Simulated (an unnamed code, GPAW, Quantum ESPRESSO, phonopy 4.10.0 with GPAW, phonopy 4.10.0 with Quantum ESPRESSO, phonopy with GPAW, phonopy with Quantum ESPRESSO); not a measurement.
## CsVS3 (Pm-3m): zone-centre modes from displaced atoms

Is this structure of CsVS3 (Pm-3m) stable at the zone centre, and do the programs agree?

Method: DFT LDA, scalar-relativistic, plane waves, PseudoDojo norm-conserving pseudopotentials (first level), in Quantum ESPRESSO 7.5.

This is a report of a sequence of runs, with most program output left out.

The structure was built from a prototype and need not be the compound's stable phase.

## 1. The starting structure

It takes space group Pm-3m (No. 221, cubic). The conventional cell has a = 4.665 Å, b = 4.665 Å, c = 4.665 Å, α = 90.00°, β = 90.00°, γ = 90.00°. Nearest to Cs lie 12 S at 3.30 Å. V has 6 S at 2.33 Å nearest. Nearest to S lie 2 V at 2.33 Å and 4 Cs at 3.30 Å. Farther neighbours and most contacts between anions are not listed.

## 2. A first look

A cheap run with smearing and empty bands tells whether the crystal has a gap, which sets the smearing width and the k meshes later on.

This step: DFT LDA, scalar-relativistic, plane waves, PAW; PAW set soft_1 (unnamed code).

The input, input.yaml:

```yaml
crystal:
  lattice:
    - [4.6648, 0.0, 0.0]
    - [0.0, 4.6648, 0.0]
    - [0.0, 0.0, 4.6648]
  atoms:
    - { symbol: Cs, position: [0.0, 0.0, 0.0] }
    - { symbol: V, position: [0.5, 0.5, 0.5] }
    - { symbol: S, position: [0.5, 0.5, 0.0] }
    - { symbol: S, position: [0.5, 0.0, 0.5] }
    - { symbol: S, position: [0.0, 0.5, 0.5] }
kpoints:
  mp_grid: { grid: [4, 4, 4] }
hamiltonian:
  xc: lda
  pseudopotentials: { kind: paw, paw: { folder: soft_1 }, xc_functional: pbe }
scf:
  occupations: { method: gaussian, width: 0.1 }
output:
  forces: true
  stress: true
  eigenvalues: true
```

Run with:

```bash
dft run input.yaml --threads 4 --pin off --max-ram 9216MiB --backend cpu --events-out ev --progress --plain --runs-dir out
```

The job ended after 0.86 s (4 threads of Arm Neoverse V1, shared host; peak memory 0.37 GiB; 2.7 s of CPU time).

Worked out from the results:

| Quantity | Value |
| --- | --- |
| pressure | -1.107 GPa |
| volume per atom | 20.30 Å³ |
| gap on the k-mesh | 0 eV |

No gap opens on this mesh, so smearing is kept; the start stands at -1.1 GPa.

## 3. The level's own cell, Quantum ESPRESSO LDA

A level has its own equilibrium cell, which is sought here; levels that aren't relaxed below take the first one's cell. Plane waves with PseudoDojo NC potentials: the basis doesn't move with the atoms and converges with the cutoff.

This step: DFT LDA, scalar-relativistic, plane waves, PseudoDojo norm-conserving pseudopotentials (Quantum ESPRESSO 7.5).

The input, relax.py:

```python
import os
import numpy as np
from ase.io import read, write
from ase.calculators.espresso import Espresso, EspressoProfile
from ase.constraints import FixSymmetry
from ase.optimize import BFGS
from ase.filters import FrechetCellFilter

def calculator(label):
    return Espresso(profile=EspressoProfile(command='mpirun -n 4 pw.x -nk 4', pseudo_dir=os.path.abspath('pseudo')), directory=label,
                    pseudopotentials={'Cs': 'Cs.upf', 'V': 'V.upf', 'S': 'S.upf'}, kpts=(8, 8, 8),
                    input_data=dict(ecutwfc=88.0, ecutrho=352.0, occupations='smearing', smearing='fd', degauss=0.00735, conv_thr=1e-10,
                                    mixing_beta=0.7, electron_maxstep=200, tprnfor=True, tstress=True, disk_io='none'))

atoms = read('POSCAR')
atoms.set_constraint(FixSymmetry(atoms, symprec=1e-3))
atoms.calc = calculator('relax')
opt = BFGS(FrechetCellFilter(atoms), trajectory='relax.traj')
if not opt.run(fmax=0.002, steps=80):
    raise RuntimeError('relaxation not converged')
print('cell', atoms.cell.cellpar().round(4), 'volume per atom', round(atoms.get_volume() / len(atoms), 4))
```

The input, POSCAR:

```
Cs V  S 
 1.0000000000000000
     4.6647999999999996    0.0000000000000000    0.0000000000000000
     0.0000000000000000    4.6647999999999996    0.0000000000000000
     0.0000000000000000    0.0000000000000000    4.6647999999999996
 Cs  V   S  
   1   1   3
Direct
  0.0000000000000000  0.0000000000000000  0.0000000000000000
  0.5000000000000000  0.5000000000000000  0.5000000000000000
  0.5000000000000000  0.5000000000000000  0.0000000000000000
  0.5000000000000000  0.0000000000000000  0.5000000000000000
  0.0000000000000000  0.5000000000000000  0.5000000000000000
```

Run with:

```bash
python relax.py
```

Relaxation path:

| step | energy less that of the first step (eV) | volume (Å³) |
| --- | --- | --- |
| 1 | 0.0000 | 101.51 |
| 2 | -0.0005 | 101.41 |
| 3 | -0.0028 | 100.45 |

| conventional cell, symmetrised | before | after | change |
| --- | --- | --- | --- |
| a (Å) | 4.665 | 4.649 | -0.3 % |
| b (Å) | 4.665 | 4.649 | -0.3 % |
| c (Å) | 4.665 | 4.649 | -0.3 % |
| volume (Å³/atom) | 20.30 | 20.09 | -1.0 % |

The relaxed structure:

```xyz
5
Lattice="4.6485 0.0000 0.0000 0.0000 4.6485 0.0000 0.0000 0.0000 4.6485" Properties=species:S:1:pos:R:3 pbc="T T T"
Cs    0.0000    0.0000    0.0000
V     2.3243    2.3243    2.3243
S     2.3243    2.3243    0.0000
S     2.3243    0.0000    2.3243
S     0.0000    2.3243    2.3243
```

Worked out from the results:

```
volume per atom : 20.09 Å³
```

The cutoff is raised for this step, since the stress converges more slowly than the forces and a low one would shrink the cell.

## 4. Forces on displaced atoms, Quantum ESPRESSO LDA (own cell)

At the zone centre all cells move alike, so single atoms of the unit cell are moved, by 0.02 Å along the few directions that symmetry leaves unlike.

The input, forces.py:

```python
import os
import numpy as np
from ase.io import read, write
from ase.calculators.espresso import Espresso, EspressoProfile
from glob import glob

def calculator(label):
    return Espresso(profile=EspressoProfile(command='mpirun -n 4 pw.x -nk 4', pseudo_dir=os.path.abspath('pseudo')), directory=label,
                    pseudopotentials={'Cs': 'Cs.upf', 'V': 'V.upf', 'S': 'S.upf'}, kpts=(8, 8, 8),
                    input_data=dict(ecutwfc=76.0, ecutrho=304.0, occupations='smearing', smearing='fd', degauss=0.00735, conv_thr=1e-10,
                                    mixing_beta=0.7, electron_maxstep=200, tprnfor=True, tstress=False, disk_io='none'))

forces = []
for name in sorted(glob('POSCAR-*')):
    atoms = read(name, format='vasp')
    atoms.calc = calculator(name.replace('POSCAR', 'disp'))
    forces.append(atoms.get_forces())
    print(name, 'energy', round(atoms.get_potential_energy(), 6), 'eV  largest force', round(float(abs(forces[-1]).max()), 5), 'eV/A', flush=True)
np.save('forces.npy', np.array(forces))
```

The input, POSCAR:

```
Cs V  S 
 1.0000000000000000
     4.6485436999999994    0.0000000000000000    0.0000000000000000
     0.0000000000000000    4.6485436999999994    0.0000000000000000
     0.0000000000000000    0.0000000000000000    4.6485436999999994
 Cs  V   S  
   1   1   3
Direct
  0.0000000000000000  0.0000000000000000  0.0000000000000000
  0.5000000000000000  0.5000000000000000  0.5000000000000000
  0.5000000000000000  0.5000000000000000  0.0000000000000000
  0.5000000000000000  0.0000000000000000  0.5000000000000000
  0.0000000000000000  0.5000000000000000  0.5000000000000000
```

The input, displace.py:

```python
import phonopy
from phonopy.interface.calculator import read_crystal_structure, write_supercells_with_displacements

cell, info = read_crystal_structure('POSCAR', interface_mode='vasp')
ph = phonopy.Phonopy(cell, supercell_matrix=[1, 1, 1], primitive_matrix='P')
ph.generate_displacements(distance=0.02)
write_supercells_with_displacements('vasp', ph.supercell, ph.supercells_with_displacements)
ph.save('phonopy_disp.yaml')
print(len(ph.supercells_with_displacements), 'displaced supercells of', len(ph.supercell), 'atoms')
```

Run with:

```bash
python displace.py
python forces.py
```

The largest force components lie between 0.016 and 0.096 eV/Å.

## 5. From forces to phonons, Quantum ESPRESSO LDA (own cell)

Forces over shifts give the constants, symmetry fills in the rest, and the drift of the forces is removed so that the acoustic modes vanish at Γ.

The input, phonons.py:

```python
import numpy as np
import phonopy

ph = phonopy.load('phonopy_disp.yaml', produce_fc=False, is_nac=False)
f = np.load('forces.npy')
ph.forces = f - f.mean(axis=1, keepdims=True)
ph.produce_force_constants()
ph.symmetrize_force_constants()
ph.run_qpoints([[0, 0, 0]])
print('THz', np.round(ph.qpoints.frequencies[0], 3))
ph.set_irreps([0, 0, 0], degeneracy_tolerance=0.05)
ph.show_irreps()
```

Run with:

```bash
python phonons.py
```

Numbers from this step:

```
highest optical zone-centre mode (no LO-TO term) : 286.6 cm⁻¹
lowest optical zone-centre mode                  : 44.74 cm⁻¹
```

No LO-TO term; unit eigenvectors of the mass-weighted matrix. The modes at Γ (shares of kinetic energy by element, %):

| mode | frequency (cm⁻¹) | symmetry | Cs % | V % | S % |
| --- | --- | --- | --- | --- | --- |
| 1 | 0.0 | T1u | 47 | 18 | 34 |
| 2 | 0.0 | T1u | 47 | 18 | 34 |
| 3 | 0.0 | T1u | 47 | 18 | 34 |
| 4 | 44.7 | T1u | 6 | 80 | 14 |
| 5 | 44.7 | T1u | 6 | 80 | 14 |
| 6 | 44.7 | T1u | 6 | 80 | 14 |
| 7 | 135.3 | T1u | 46 | 1 | 53 |
| 8 | 135.3 | T1u | 46 | 1 | 53 |
| 9 | 135.3 | T1u | 46 | 1 | 53 |
| 10 | 173.3 | T2u | 0 | 0 | 100 |
| 11 | 173.3 | T2u | 0 | 0 | 100 |
| 12 | 173.3 | T2u | 0 | 0 | 100 |
| 13 | 286.6 | T1u | 0 | 1 | 99 |
| 14 | 286.6 | T1u | 0 | 1 | 99 |
| 15 | 286.6 | T1u | 0 | 1 | 99 |

Displacements in mode 5 (44.7 cm⁻¹), the largest set to 1:
```
Cs1  0.00 -0.06 -0.17
V2  -0.01  0.33  1.00
S3   0.00 -0.11 -0.19
S4   0.00 -0.06 -0.35
S5   0.00 -0.11 -0.35
```

Displacements in mode 12 (173.3 cm⁻¹), the largest set to 1:
```
Cs1  0.00  0.00  0.00
V2   0.00  0.00  0.00
S3  -0.24  0.70  0.00
S4   0.24  0.00  1.00
S5   0.00 -0.70 -1.00
```

The lowest optical mode at Γ lies at 45 cm⁻¹.

## 6. The level's own cell, GPAW LDA

A level has its own equilibrium cell, which is sought here; levels that aren't relaxed below take the first one's cell. Plane waves don't move with the atoms and converge with the cutoff; the PAW setups add fixed atomic parts.

This step: DFT LDA, scalar-relativistic, plane waves, GPAW PAW setups (GPAW 26.7.0).

The input, relax.py:

```python
import os
import numpy as np
from ase.io import read, write
from gpaw import GPAW, PW, FermiDirac
from ase.constraints import FixSymmetry
from ase.optimize import BFGS
from ase.filters import FrechetCellFilter

def calculator(label):
    return GPAW(mode=PW(650), xc='LDA', kpts={'size': (8, 8, 8), 'gamma': True}, occupations=FermiDirac(0.1),
                convergence={'forces': 1e-4, 'density': 1e-7}, maxiter=200, txt=label + '.txt')

atoms = read('POSCAR')
atoms.set_constraint(FixSymmetry(atoms, symprec=1e-3))
atoms.calc = calculator('relax')
opt = BFGS(FrechetCellFilter(atoms), trajectory='relax.traj')
if not opt.run(fmax=0.002, steps=80):
    raise RuntimeError('relaxation not converged')
print('cell', atoms.cell.cellpar().round(4), 'volume per atom', round(atoms.get_volume() / len(atoms), 4))
```

POSCAR is that of step 4.

Run with:

```bash
mpirun -n 4 gpaw python relax.py
```

Relaxation path:

| step | energy less that of the first step (eV) | volume (Å³) |
| --- | --- | --- |
| 1 | 0.0000 | 100.45 |
| 2 | -0.0001 | 100.49 |
| 3 | -0.0007 | 100.91 |

| conventional cell, symmetrised | before | after | change |
| --- | --- | --- | --- |
| a (Å) | 4.649 | 4.656 | +0.2 % |
| b (Å) | 4.649 | 4.656 | +0.2 % |
| c (Å) | 4.649 | 4.656 | +0.2 % |
| volume (Å³/atom) | 20.09 | 20.18 | +0.5 % |

The relaxed structure:

```
CELL_PARAMETERS angstrom
4.65560 0.00000 0.00000
0.00000 4.65560 0.00000
0.00000 0.00000 4.65560
ATOMIC_POSITIONS crystal
Cs 0.00000 0.00000 0.00000
V 0.50000 0.50000 0.50000
S 0.50000 0.50000 0.00000
S 0.50000 0.00000 0.50000
S 0.00000 0.50000 0.50000
```

Numbers from this step:

```
volume per atom : 20.18 Å³
```

Its volume is 0.5 % above that of the first level. The cutoff is raised for this step, since the stress converges more slowly than the forces and a low one would shrink the cell.

## 7. Displaced cells, GPAW LDA (own cell)

The input, forces.py:

```python
import os
import numpy as np
from ase.io import read, write
from gpaw import GPAW, PW, FermiDirac
from glob import glob
from ase.parallel import parprint, world

def calculator(label):
    return GPAW(mode=PW(500), xc='LDA', kpts={'size': (8, 8, 8), 'gamma': True}, occupations=FermiDirac(0.1),
                convergence={'forces': 1e-4, 'density': 1e-7}, maxiter=200, txt=label + '.txt')

forces = []
for name in sorted(glob('POSCAR-*')):
    atoms = read(name, format='vasp')
    atoms.calc = calculator(name.replace('POSCAR', 'disp'))
    forces.append(atoms.get_forces())
    parprint(name, 'energy', round(atoms.get_potential_energy(), 6), 'eV  largest force', round(float(abs(forces[-1]).max()), 5), 'eV/A', flush=True)
if world.rank == 0:
    np.save('forces.npy', np.array(forces))
```

The input, POSCAR:

```
Cs V  S 
 1.0000000000000000
     4.6556047999999981    0.0000000000000000    0.0000000000000000
     0.0000000000000000    4.6556047999999981    0.0000000000000000
     0.0000000000000000    0.0000000000000000    4.6556047999999981
 Cs  V   S  
   1   1   3
Direct
  0.0000000000000000  0.0000000000000000  0.0000000000000000
  0.5000000000000000  0.5000000000000000  0.5000000000000000
  0.5000000000000000  0.5000000000000000  0.0000000000000000
  0.5000000000000000  0.0000000000000000  0.5000000000000000
  0.0000000000000000  0.5000000000000000  0.5000000000000000
```

displace.py is that of step 4.

Run with:

```bash
python displace.py
mpirun -n 4 gpaw python forces.py
```

Worked out from the results:

```yaml
net_force_left_over_by_displaced_cell: 0, 0, 0 eV/Å
```

The largest force components lie between 0.013 and 0.090 eV/Å.

## 8. Force constants by phonopy, GPAW LDA (own cell)

phonons.py is that of step 5.

Run with:

```bash
python phonons.py
```

Worked out from the results:

```yaml
highest_optical_zone_centre_mode_no_lo_to_term: 282.3 cm⁻¹
lowest_optical_zone_centre_mode: -26.54 cm⁻¹
```

No LO-TO term; unit eigenvectors of the mass-weighted matrix. Modes at Γ, with each element's share of the kinetic energy (negative means imaginary):

| mode | frequency (cm⁻¹) | symmetry | Cs % | V % | S % |
| --- | --- | --- | --- | --- | --- |
| 1 | -26.5 | T1u | 4 | 79 | 16 |
| 2 | -26.5 | T1u | 4 | 79 | 16 |
| 3 | -26.5 | T1u | 4 | 79 | 16 |
| 4 | 0.0 | T1u | 47 | 18 | 34 |
| 5 | 0.0 | T1u | 47 | 18 | 34 |
| 6 | 0.0 | T1u | 47 | 18 | 34 |
| 7 | 134.5 | T1u | 48 | 2 | 50 |
| 8 | 134.5 | T1u | 48 | 2 | 50 |
| 9 | 134.5 | T1u | 48 | 2 | 50 |
| 10 | 173.7 | T2u | 0 | 0 | 100 |
| 11 | 173.7 | T2u | 0 | 0 | 100 |
| 12 | 173.7 | T2u | 0 | 0 | 100 |
| 13 | 282.3 | T1u | 0 | 0 | 99 |
| 14 | 282.3 | T1u | 0 | 0 | 99 |
| 15 | 282.3 | T1u | 0 | 0 | 99 |

Displacements in mode 1 (-26.5 cm⁻¹), the largest set to 1:
```
Cs1 -0.01 -0.03 -0.15
V2   0.05  0.18  1.00
S3  -0.02 -0.07 -0.26
S4  -0.02 -0.05 -0.36
S5  -0.01 -0.07 -0.36
```

Displacements in mode 15 (282.3 cm⁻¹), the largest set to 1:
```
Cs1  0.00  0.01  0.04
V2   0.00 -0.02 -0.07
S3   0.00 -0.13  1.00
S4   0.00  0.24 -0.54
S5   0.00 -0.13 -0.54
```

The highest optical mode goes from 287 cm⁻¹ in the first level to 282 cm⁻¹, in a cell 0.5 % larger, which alone would push it that way. An imaginary mode of 27i cm⁻¹ appears.

## 9. The two compared: Quantum ESPRESSO LDA PseudoDojo 76 (own cell) and GPAW LDA 500 (own cell)

Both runs label their modes, so like is set beside like.

Worked out from the results:

| Item | Value |
| --- | --- |
| root-mean-square difference | 35.71 cm⁻¹ |
| largest difference | 71.28 cm⁻¹ |

Optical modes, paired by symmetry label. Frequencies side by side, by row:

| q (reciprocal lattice) | mode | Quantum ESPRESSO LDA PseudoDojo 76 (own cell) (cm⁻¹) | GPAW LDA 500 (own cell) (cm⁻¹) |
| --- | --- | --- | --- |
| 0 0 0 | 4 | 44.74 | -26.54 |
| 0 0 0 | 5 | 44.74 | -26.54 |
| 0 0 0 | 6 | 44.74 | -26.54 |
| 0 0 0 | 7 | 135.3 | 134.5 |
| 0 0 0 | 8 | 135.3 | 134.5 |
| 0 0 0 | 9 | 135.3 | 134.5 |
| 0 0 0 | 10 | 173.3 | 173.7 |
| 0 0 0 | 11 | 173.3 | 173.7 |
| 0 0 0 | 12 | 173.3 | 173.7 |
| 0 0 0 | 13 | 286.6 | 282.3 |
| 0 0 0 | 14 | 286.6 | 282.3 |
| 0 0 0 | 15 | 286.6 | 282.3 |

The largest difference on the solved modes is 71.3 cm⁻¹, 25 % of the first level's highest frequency, on a mode that goes from 45 to 27i cm⁻¹.

## 10. The ladder

Results are set side by side.

Optical modes at the zone centre, no LO-TO term. Levels:

| level | volume (Å³/atom) | highest (cm⁻¹) | median (cm⁻¹) | lowest optical (cm⁻¹) | imaginary modes |
| --- | --- | --- | --- | --- | --- |
| Quantum ESPRESSO LDA PseudoDojo 76 (own cell) | 20.09 | 286.6 | 154.3 | 44.7 | 0 |
| GPAW LDA 500 (own cell) | 20.18 | 282.3 | 154.1 | -26.5 | 3 |

The highest mode spans 282.3 to 286.6 cm⁻¹ over the rows.

## 11. Results

* space group after relaxation: Pm-3m
* highest and lowest optical mode, Quantum ESPRESSO LDA PseudoDojo 76 (own cell): 287 and 45 cm⁻¹
* highest and lowest optical mode, GPAW LDA 500 (own cell): 282 and -26 cm⁻¹
* highest optical zone-centre mode (no LO-TO term) (first level): 286.6 cm⁻¹

What this shows: With Quantum ESPRESSO LDA the optical modes of CsVS3 at the zone centre run from 45 to 287 cm⁻¹, so it is stable at Γ. Each in its own relaxed cell, GPAW LDA 500 misses Quantum ESPRESSO LDA PseudoDojo 76 by 12 % of its highest frequency (root mean square). Imaginary modes count as negative numbers here; near zero a small change of the force constants moves a frequency far, so these shares overstate differences in soft modes and another measure could rank the levels otherwise. Only GPAW LDA 500 (own cell) has imaginary modes at the zone centre. These are harmonic frequencies at zero temperature: anharmonic shifts and linewidths and thermal expansion are left out. Spin-orbit coupling is left out, which can matter for the heavy elements here. In a metal the frequencies hang on the k mesh and the smearing, most of all near Kohn anomalies. The runs are without spin polarisation, although the cell has an odd electron count or an open d or f shell, so a magnetic state was not tested. The unnamed code's run uses PAW files made for PBE under another functional. The structure is a hypothetical one, built on a prototype. The electrons are smeared by 0.1 eV in the forces, which acts like an electron temperature; in a metal or semimetal, modes can move by several per cent with it and with the k mesh.

[Host names and launcher messages were left out of these logs when they were recorded.]

[Logs are printed without paths, hosts, clocks, repeated set-up lines and the standing remarks that a program may print on its own settings, such as how far it seeks lower states.]

[Hosts, paths, dates, database ids (printed as entryN), source tags and the programs' standing remarks are cut or masked in the printed files.]
